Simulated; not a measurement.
# AgCl/CaS: band offsets and transmission through a thin layer, part 3 of 5

Is the second crystal in AgCl/CaS a barrier for electrons, for holes, or both? The lead is AgCl rock salt(001) and the layer set into it CaS rock salt(001), on a common net of side 3.967 Å (+0.0 % and -1.8 % against typed lattice constants near PBE's). Layer spacings come from each crystal relaxed along the normal on that net, and the joins take the mean spacing. The first steps treat the bulk crystals alone. LDA has lattice constants of its own, so the true strain differs.

LDA DFT, plane waves, PAW files (the session's first sound run).

So far, slowest decay in the lead, at its filling level (Å⁻¹): step 6 (transmission through the layer, stack AgCl 7 / CaS 1 …) 0.188.

### 7. T(E) of the stack, stack AgCl 7 / CaS 2, barrier thickness 5.44 Å

Level of this step: LDA DFT, plane waves, PAW files; ballistic transmission by layer matching, the first crystal as both leads.

System of this step: AgCl (7) / CaS (2). The cell holds 18 atoms: 7 Cl, 7 Ag, 2 S and 2 Ca. Its edges and angles: a = 3.967 Å, b = 3.967 Å, c = 23.596 Å, α = 85.2°, β = 85.2°, γ = 90.0°. Regions: 0: AgCl, 14 atoms (7 Cl and 7 Ag); 1: CaS, 4 atoms (2 S and 2 Ca). The structure's axis is c.

A thicker layer on the same net, with the same lead.

Contents of input.yaml:

```yaml
crystal:
  lattice:
    - [3.967, 0.0, 0.0]
    - [0.0, 3.967, 0.0]
    - [1.9835, 1.9835, 23.4283180494]
  atoms:
    - { symbol: Cl, position: [0.0, 0.0, 0.0] }
    - { symbol: Ag, position: [0.5, 0.5, 0.0] }
    - { symbol: Cl, position: [0.4454951104, 0.4454951104, 0.1090097792] }
    - { symbol: Ag, position: [-0.0545048896, -0.0545048896, 0.1090097792] }
    - { symbol: Cl, position: [-0.1090097792, -0.1090097792, 0.2180195585] }
    - { symbol: Ag, position: [0.3909902208, 0.3909902208, 0.2180195585] }
    - { symbol: Cl, position: [0.3364853311, 0.3364853311, 0.3270293377] }
    - { symbol: Ag, position: [-0.1635146689, -0.1635146689, 0.3270293377] }
    - { symbol: Cl, position: [-0.2180195585, -0.2180195585, 0.436039117] }
    - { symbol: Ag, position: [0.2819804415, 0.2819804415, 0.436039117] }
    - { symbol: Cl, position: [0.2274755519, 0.2274755519, 0.5450488962] }
    - { symbol: Ag, position: [-0.2725244481, -0.2725244481, 0.5450488962] }
    - { symbol: Cl, position: [-0.3270293377, -0.3270293377, 0.6540586755] }
    - { symbol: Ag, position: [0.1729706623, 0.1729706623, 0.6540586755] }
    - { symbol: S, position: [0.1161017743, 0.1161017743, 0.7677964514] }
    - { symbol: Ca, position: [-0.3838982257, -0.3838982257, 0.7677964514] }
    - { symbol: S, position: [-0.443131112, -0.443131112, 0.8862622241] }
    - { symbol: Ca, position: [0.056868888, 0.056868888, 0.8862622241] }
kpoints:
  mp_grid: { grid: [6, 6, 1] }
scf:
  occupations: { method: fermi_dirac, width: 0.02585 }
  max_iter: 120
hamiltonian:
  xc: lda
output:
  eigenvalues: true
  transmission:
    leads: [[6, 8]]
    kpoints: [[0.0, 0.0], [0.0, 0.5]]
    e_range: [-1.71, 2.19]
    de: 0.05
  write_potential: true
  write_density: true
  volumetric_format: npy
  elf: true
```

Run with:

```
> dft run input.yaml --threads 8 --pin off --max-ram 20480MiB --backend cpu --events-out ev --progress --plain --runs-dir out
```

Numbers of over 12 decimals in the logs are rounded to 6 here.

The log of the run:

```text
Warning: crystal.symmetry: narrowed to the stabiliser of the k-point mesh — unitary ops 16 → 4; excluded 12 operations that carry a point of the 6×6×1 mesh (shift [0, 0, 0]) off the mesh (the run samples exactly the mesh kpoints.mp_grid names, as under crystal.symmetry.detect: false, and its converged state has the mesh's symmetry, not the crystal's; ε∞, the Born charges and the force constants of a linear response (`dielectric:` by the response, `phonons.method: dfpt`) are averaged over those of the crystal's operations that the state keeps within a tolerance, where `mesh_tensors`, `unaveraged_element` or `gamma_mean_max_change_ev_ang2` stands beside them; [rest of the remark cut]
[...]
Crystal: 18 atoms, lattice volume = 368.694 Å³
Basis set: ecut = 420 eV, 7275 PW (Γ)
Bands: 129, of which v1, the nominal top of the filled ones, is band 107 counted from 1 (106 counted from 0)
Symmetry: 4 space group operations
k-points: 13 of 36
[...]
SCF iter   1: F=—  HF=-64813.955904 eV  |F-HF|=—  |Δ(HF+E_count)|=         —  Δρ=1.10e-2  dr2=4.10e-1  ethr=1.77e-3  ⟨swp⟩=7.5  Hψ=6979  notcnv=0  defer=46
[...]
SCF iter   8: F=-64813.827053 eV  HF=-64813.827053 eV  |F-HF|=6.39e-9  |Δ(HF+E_count)|=   1.36e-8  Δρ=2.23e-6  dr2=1.95e-8  ethr=4.67e-11  ⟨swp⟩=10.2  Hψ=6475  notcnv=0
SCF 1 converged in 8 iterations: F = -64813.827053 eV  dr2 = 1.95e-8
[...]
transmission: 17 of 70 steps passed
transmission: 30 of 70 steps passed
[...]
transmission: 70 of 70 steps passed
SCF converged after 8 iterations
Free energy (F): -64813.827053 eV
[...]
Internal energy: -64813.827053 eV  (E = F + TS)
E sigma→0 (E₀):  -64813.827053 eV
Entropy (-TS):   -0.000000 eV (-0.000 meV/atom)
Fermi energy:    8.898013 eV
[...]
--- Band table (eV; the first three rows and the last of 13) ---
  k-point 0: bands = [... 103 lower, 7.5688, 7.5688, 8.0402, 8.0402, 9.2715, 10.4047, 10.4170, 10.5521, ... 18 higher]
  k-point 1: bands = [... 103 lower, 7.4165, 7.4379, 7.7617, 7.7776, 9.9663, 10.6821, 10.9547, 11.2265, ... 18 higher]
  k-point 2: bands = [... 103 lower, 7.7155, 7.9754, 8.0935, 8.3152, 11.3877, 11.5179, 11.8342, 12.1097, ... 18 higher]
  k-point 12: bands = [... 103 lower, 7.1462, 7.1463, 7.1991, 7.2026, 10.5597, 10.6280, 11.1347, 11.3596, ... 18 higher]
--- Transmission ---
  basis      : 137 plane waves across, 35 finite elements along
  points     : 2, as listed
[...]
channels       : 0.000000e0 a spin
[...]
slowest decay  : 0.0670 /Å at (0.0000, 0.0000)
  junction   : crystal 0 to crystal 0, 8.24 to 29.12 Å
    transmission   : 0.000000e0 a spin
[...]
```

Wall time 14 s (8 threads of Arm Neoverse V1, shared host); peak memory 2 GiB; 99 s of CPU time.

Numbers from this step:

* free energy: -64813.8271 eV
* Fermi energy: 8.898 eV
* potential step in the lower lead: 0.2 meV

One spin. The transmission, mean over the listed wavevectors by energy, zero at the Fermi level:

```csv
energy (eV),"transmission, mean over the listed wavevectors"
-1.71,0.0156
-1.61,0.0161
-1.51,0.0168
-1.41,0.0176
-1.31,0.0184
-1.16,0.0198
-1.06,0.0254
-0.96,0.0237
-0.86,0.0225
-0.76,0.0233
-0.66,0.0239
-0.56,0.0240
-0.46,0.0225
-0.36,0.00745
-0.21,0
-0.11,0
-0.01,0
0.09,0.00269
0.19,0.0169
0.29,0.0308
0.39,0.0445
0.49,0.0580
0.59,0.0714
0.69,0.0849
0.84,0.105
0.94,0.119
1.04,0.134
1.14,0.149
1.24,0.166
1.34,0.190
1.44,0.207
1.54,0.221
1.64,0.232
1.79,0.246
1.89,0.254
1.99,0.259
2.09,0.263
2.19,0.265
```

Electrostatic potential energy in the ca plane at fractional y = 0.000, with atoms of Cl within 0.2 Å of it. With pseudopotentials it is smooth inside the atoms' cores, unlike the true potential.

Values in eV, 6 rows by 16 columns, each cell a mean:
```
-14   9   7   9  12  10  12  11  10  12   5   9   5 -16   4  -9
 -9   9   6   8  11   7  12  12  12  12  11  12  11   8  11  10
  9  12  11  11  12  10  12  12  12  12  11  12  13  12  13  13
 12  13  10  10  12   9  12   8   7  12   9  11  11   8  11  13
 12  13  10   9  11   5  10  -3  -7   9 -14   3   3 -15   6   4
  5  12  11  11  12   9  11   2  -3   9 -20  -3  -4 -28  -2 -16
```
Columns run along c (16.0 Å, from fractional 0.32 to 1.00 of the cell; values clipped at the 3rd and 97th percentile), rows up along a (4.0 Å). Atoms in or near the plane, at fractional coordinates: Cl at (0.00, 0.00).

Valence density in the ca plane at fractional y = 0.000, with atoms of Cl within 0.2 Å of it. It is the smooth field of the valence electrons, not physical close to the nuclei.

Ten steps, logarithmic in the rise over the least value, from '0' (0.0 e/Å³) to '9' (5.6 e/Å³), each cell a mean:
```
88632244432112332111233321235554223688742467
99742345542123332101222210123332111244311356
77632345543123443111222210011111000111100123
44321234432112332111222210000100000111000011
22211123321112332101222210011110000111000000
22210123321112333211233211123322100111000001
22210123332123454322466432245543211233100122
22210123332124554323588742356665323577521345
33210122321123454323588743456665324899743467
55321123321112333212456532356665324899853576
```
Columns run along c (16.0 Å, from fractional 0.32 to 1.00 of the cell), rows up along a (4.0 Å). Atoms in or near the plane, at fractional coordinates: Cl at (0.00, 0.00).

ELF in the ca plane at fractional y = 0.000, with atoms of Cl within 0.2 Å of it. It is the smooth field of the valence electrons, not physical close to the nuclei.

Ten even steps from '0' (0.02) to '9' (0.86), each cell a mean:
```
69942578741699999413454212688741001111000111
99831466531599999413565213799972011110001111
87510233311389998312444212799972012221002443
22100011100146764101121101477741011111002444
00000000000001110000011000122210001110000111
00000000000000000001232100011100024543100111
53100000000000000001344210112110158987301233
98510122100022210000122100011110169998412455
99831355421378874100111000011100147997312455
38941577631599998211222101233210013454101233
```
Columns run along c (16.0 Å, from fractional 0.00 to 0.68 of the cell), rows up along a (4.0 Å).

At the listed wavevectors the lead's channels close after -0.36 eV and open again at +0.09 eV (grid energies). At +0.29 eV, 0.2 eV over the upper of these grid energies, the mean transmission is 0.031, and at -0.56 eV it is 0.024. In the worse lead the potential repeats within 0.2 meV, which the program lets pass.

### 8. T(E) of the stack, stack AgCl 7 / CaS 3, barrier thickness 8.22 Å

System of this step: AgCl (7) / CaS (3). The cell holds 20 atoms: 7 Cl, 7 Ag, 3 S and 3 Ca. Cell: a = 3.967 Å, b = 3.967 Å, c = 26.204 Å, α = 90.0°, β = 90.0°, γ = 90.0°. Regions: 0: AgCl, 14 atoms (7 Cl and 7 Ag); 1: CaS, 6 atoms (3 S and 3 Ca). The structure's axis is c.

A thicker layer on the same net, with the same lead.

Contents of input.yaml:

```yaml
crystal:
  lattice:
    - [3.967, 0.0, 0.0]
    - [0.0, 3.967, 0.0]
    - [0.0, 0.0, 26.2037718489]
  atoms:
    - { symbol: Cl, position: [0.0, 0.0, 0.0] }
    - { symbol: Ag, position: [0.5, 0.5, 0.0] }
    - { symbol: Cl, position: [0.5, 0.5, 0.0974636702] }
    - { symbol: Ag, position: [0.0, 0.0, 0.0974636702] }
    - { symbol: Cl, position: [0.0, 0.0, 0.1949273405] }
    - { symbol: Ag, position: [0.5, 0.5, 0.1949273405] }
    - { symbol: Cl, position: [0.5, 0.5, 0.2923910107] }
    - { symbol: Ag, position: [0.0, 0.0, 0.2923910107] }
    - { symbol: Cl, position: [0.0, 0.0, 0.389854681] }
    - { symbol: Ag, position: [0.5, 0.5, 0.389854681] }
    - { symbol: Cl, position: [0.5, 0.5, 0.4873183512] }
    - { symbol: Ag, position: [0.0, 0.0, 0.4873183512] }
    - { symbol: Cl, position: [0.0, 0.0, 0.5847820215] }
    - { symbol: Ag, position: [0.5, 0.5, 0.5847820215] }
    - { symbol: S, position: [0.5, 0.5, 0.686472908] }
    - { symbol: Ca, position: [0.0, 0.0, 0.686472908] }
    - { symbol: S, position: [0.0, 0.0, 0.7923910107] }
    - { symbol: Ca, position: [0.5, 0.5, 0.7923910107] }
    - { symbol: S, position: [0.5, 0.5, 0.8983091135] }
    - { symbol: Ca, position: [0.0, 0.0, 0.8983091135] }
kpoints:
  mp_grid: { grid: [6, 6, 1] }
scf:
  occupations: { method: fermi_dirac, width: 0.02585 }
  max_iter: 120
hamiltonian:
  xc: lda
output:
  eigenvalues: true
  transmission:
    leads: [[6, 8]]
    kpoints: [[0.0, 0.0], [0.0, 0.5]]
    e_range: [-1.71, 2.19]
    de: 0.05
  write_potential: true
  write_density: true
  volumetric_format: npy
```

The log of the run:

```text
[...]
Crystal: 20 atoms, lattice volume = 412.371 Å³
Basis set: ecut = 420 eV, 8087 PW (Γ)
Bands: 138, of which v1, the nominal top of the filled ones, is band 115 counted from 1 (114 counted from 0)
Symmetry: 16 space group operations
[...]
k-points: 10 of 36
[...]
k-point 9: bands = [... 111 lower, 6.8967, 6.9962, 6.9962, 7.1132, 10.3607, 10.4251, 10.7387, 10.7387, ... 19 higher]
--- Transmission ---
  basis      : 137 plane waves across, 38 finite elements along
  points     : 2, as listed
[...]
channels       : 0.000000e0 a spin
[...]
slowest decay  : 0.0564 /Å at (0.0000, 0.0000)
  junction   : crystal 0 to crystal 0, 8.24 to 31.89 Å
    transmission   : 0.000000e0 a spin
[...]
[key lines of the parts left out:]
SCF converged after 9 iterations
Free energy (F): -67460.525826 eV
Fermi energy:    8.732199 eV
```

It took 14 s on 8 threads; peak memory 2.3 GiB.

At the listed wavevectors the lead's channels close after -0.41 eV and open again at +0.09 eV (grid energies). At +0.29 eV, 0.2 eV over the upper of these grid energies, the mean transmission is 0.010, and at -0.61 eV it is 0.022. In the worse lead the potential repeats within 0.2 meV, which the program lets pass.

### 9. T(E) of the stack, stack AgCl 7 / CaS 4, barrier thickness 10.99 Å

System of this step: AgCl (7) / CaS (4). The cell holds 22 atoms: 7 Cl, 7 Ag, 4 S and 4 Ca. Cell: a = 3.967 Å, b = 3.967 Å, c = 29.115 Å, α = 86.1°, β = 86.1°, γ = 90.0°. Regions: 0: AgCl, 14 atoms (7 Cl and 7 Ag); 1: CaS, 8 atoms (4 S and 4 Ca). The structure's axis is c.

A thicker layer on the same net, with the same lead.

Contents of input.yaml:

```yaml
crystal:
  lattice:
    - [3.967, 0.0, 0.0]
    - [0.0, 3.967, 0.0]
    - [1.9835, 1.9835, 28.9792256483]
  atoms:
    - { symbol: Cl, position: [0.0, 0.0, 0.0] }
    - { symbol: Ag, position: [0.5, 0.5, 0.0] }
    - { symbol: Cl, position: [0.4559354034, 0.4559354034, 0.0881291933] }
    - { symbol: Ag, position: [-0.0440645966, -0.0440645966, 0.0881291933] }
    - { symbol: Cl, position: [-0.0881291933, -0.0881291933, 0.1762583866] }
    - { symbol: Ag, position: [0.4118708067, 0.4118708067, 0.1762583866] }
    - { symbol: Cl, position: [0.3678062101, 0.3678062101, 0.2643875799] }
    - { symbol: Ag, position: [-0.1321937899, -0.1321937899, 0.2643875799] }
    - { symbol: Cl, position: [-0.1762583866, -0.1762583866, 0.3525167732] }
    - { symbol: Ag, position: [0.3237416134, 0.3237416134, 0.3525167732] }
    - { symbol: Cl, position: [0.2796770168, 0.2796770168, 0.4406459665] }
    - { symbol: Ag, position: [-0.2203229832, -0.2203229832, 0.4406459665] }
    - { symbol: Cl, position: [-0.2643875799, -0.2643875799, 0.5287751598] }
    - { symbol: Ag, position: [0.2356124201, 0.2356124201, 0.5287751598] }
    - { symbol: S, position: [0.1896366439, 0.1896366439, 0.6207267123] }
    - { symbol: Ca, position: [-0.3103633561, -0.3103633561, 0.6207267123] }
    - { symbol: S, position: [-0.358250312, -0.358250312, 0.716500624] }
    - { symbol: Ca, position: [0.141749688, 0.141749688, 0.716500624] }
    - { symbol: S, position: [0.0938627321, 0.0938627321, 0.8122745357] }
    - { symbol: Ca, position: [-0.4061372679, -0.4061372679, 0.8122745357] }
    - { symbol: S, position: [-0.4540242237, -0.4540242237, 0.9080484475] }
    - { symbol: Ca, position: [0.0459757763, 0.0459757763, 0.9080484475] }
kpoints:
  mp_grid: { grid: [6, 6, 1] }
scf:
  occupations: { method: fermi_dirac, width: 0.02585 }
  max_iter: 120
hamiltonian:
  xc: lda
output:
  eigenvalues: true
  dos: { projected: true, e_range: [-5, 7], de: 0.05 }
  transmission:
    leads: [[6, 8]]
    kpoints: [[0.0, 0.0], [0.0, 0.5]]
    e_range: [-1.71, 2.19]
    de: 0.05
  write_potential: true
  write_density: true
  volumetric_format: npy
checkpoint:
  write: b4.run
  compress: false
  write_wavefunctions: false
```

The log of the run:

```text
[...]
Crystal: 22 atoms, lattice volume = 456.049 Å³
Basis set: ecut = 420 eV, 8973 PW (Γ)
Bands: 148, of which v1, the nominal top of the filled ones, is band 123 counted from 1 (122 counted from 0)
Symmetry: 4 space group operations
k-points: 13 of 36
[...]
k-point 12: bands = [... 119 lower, 6.8657, 6.8657, 6.9038, 6.9056, 10.2277, 10.2768, 10.3452, 10.3452, ... 21 higher]
--- Transmission ---
  basis      : 137 plane waves across, 44 finite elements along
  points     : 2, as listed
[...]
channels       : 0.000000e0 a spin
[...]
slowest decay  : 0.0546 /Å at (0.0000, 0.0000)
  junction   : crystal 0 to crystal 0, 8.24 to 34.67 Å
    transmission   : 0.000000e0 a spin
[...]
[key lines of the parts left out:]
SCF converged after 9 iterations
Free energy (F): -70107.223345 eV
Fermi energy:    8.582810 eV
```

The job ended after 19 s (8 threads; peak memory 2.8 GiB).

One spin. Table of transmission, mean over the listed wavevectors by energy, zero at the Fermi level:

```csv
energy (eV),"transmission, mean over the listed wavevectors"
-1.71,1.1e-7
-1.61,1.4e-6
-1.51,4.8e-6
-1.41,8.2e-6
-1.31,1.1e-5
-1.16,1.5e-5
-1.06,2.1e-5
-0.96,2.0e-5
-0.86,2.0e-5
-0.76,2.1e-5
-0.66,2.2e-5
-0.56,2.1e-5
-0.46,1.8e-5
-0.36,0
-0.21,0
-0.11,0
-0.01,0
0.09,6.6e-4
0.19,0.00200
0.29,0.00325
0.39,0.00445
0.49,0.00564
0.59,0.00684
0.69,0.00808
0.84,0.0101
0.94,0.0116
1.04,0.0133
1.14,0.0153
1.24,0.0178
1.34,0.0226
1.44,0.0260
1.54,0.0290
1.64,0.0318
1.79,0.0359
1.89,0.0384
1.99,0.0407
2.09,0.0426
2.19,0.0442
```

At the listed wavevectors the lead's channels close after -0.41 eV and open again at +0.09 eV (grid energies). At +0.29 eV, 0.2 eV over the upper of these grid energies, the mean transmission is 0.0033, and at -0.61 eV it is 2.1e-5. In the worse lead the potential repeats within 0.2 meV, which the program lets pass.

### 10. Side by side

Times are for 8 threads of Arm Neoverse V1, shared host. The runs compared:

```csv
no.,barrier thickness (Å),potential step in the lower lead (meV),time,memory (GiB)
1,2.66,0.4,11 s,1.6
2,5.44,0.2,14 s,2
3,8.22,0.2,14 s,2.3
4,10.99,0.2,19 s,2.8
```

The runs together. The transmission, mean over the listed wavevectors by energy, zero at the Fermi level:

```csv
energy (eV),2.66,5.44,8.22,10.99
-1.5100,0.474,0.0168,5.5e-4,4.8e-6
-1.2600,0.450,0.0189,0.00168,1.3e-5
-1.1600,0.668,0.0198,0.00255,1.5e-5
-1.0100,0.458,0.0250,0.00462,2.1e-5
-0.7600,0.341,0.0233,0.0115,2.1e-5
-0.5100,0.153,0.0236,0.0357,2.0e-5
-0.4100,0,0.0196,0.0614,1.2e-5
-0.2600,0,0,0,0
-0.0100,7.5e-5,0,0,0
0.2400,0.227,0.0239,0.00832,0.00263
0.4900,0.352,0.0580,0.0190,0.00564
0.7400,0.429,0.0917,0.0307,0.00873
0.9900,0.480,0.127,0.0448,0.0124
1.2400,0.493,0.166,0.0655,0.0178
1.4900,0.499,0.214,0.108,0.0275
1.7400,0.504,0.242,0.136,0.0346
1.9900,0.503,0.259,0.157,0.0407
```

### 11. Aligning the bands

This step: Band offsets by the line-up of averaged potentials, LDA DFT, plane waves, PAW files.

The middles of both crystals in the thickest stack are taken as bulk-like. The averaged potential there ties each bulk run's band edges to one scale.

Contents of align.yaml:

```yaml
offset:
  left: { bulk: { run: AgCl.run }, window: [5.802, 10.91], period: 2.5539 }
  right: { bulk: { run: CaS.run }, window: [20.958, 24.622], period: 2.7755 }
  interface: { run: b4.run, axis: 3 }
```

Run with:

```
> dft align-bands align.yaml -- --threads 8 --pin off
```

The log of the run:

```text
valence offset -0.405 eV, conduction offset +1.172 eV (right less left)
  left: levels by lda on the potential of lda; from 5.80 to 10.91 Å its average varies by 0.0002 eV and climbs by +0.0002; the bulk's density to 0.00 %
  right: levels by lda on the potential of lda; from 20.96 to 24.62 Å its average varies by 0.0042 eV and climbs by +0.0036; the bulk's density to 0.00 %
  line-up -0.5586 eV
```

The job ended after 0.08 s (8 threads).

This step gave:

```yaml
valence_band_offset: -0.4053 eV
conduction_band_offset: 1.172 eV
line_up_of_the_mean_potentials: -0.5586 eV
climb_of_the_potential_across_the_left_window: 2.11e-4 eV
climb_of_the_potential_across_the_right_window: 0.003623 eV
```

The valence offset is -0.41 eV. Inside the windows the averaged potential varies by 0.0042 eV at most, within the program's limit of 0.03 eV. By hand: the valence edge lies +2.813 eV from the mean potential in the first crystal and +2.966 eV in the second, and the means differ by -0.559 eV across the join, so the offset is (+2.966) − (+2.813) + (-0.559) = -0.405 eV.

### 12. The alignment as a diagram

This step: Band alignment, LDA DFT, plane waves, PAW files.

No new run: the edges on one scale.

Band alignment, in eV, zero at the valence edge of the left side:

```csv
,conduction bottom,valence top
AgCl (LDA),0.42,0.00
CaS (LDA),1.59,-0.41
```

(Continued in part 4 of 5.)

[Logs are printed without paths, hosts, clocks, repeated set-up lines and the standing remarks that a program may print on its own settings, such as how far it seeks lower states.]

[Hosts, paths, dates, database ids (printed as entryN), source tags and the programs' standing remarks are cut or masked in the printed files.]
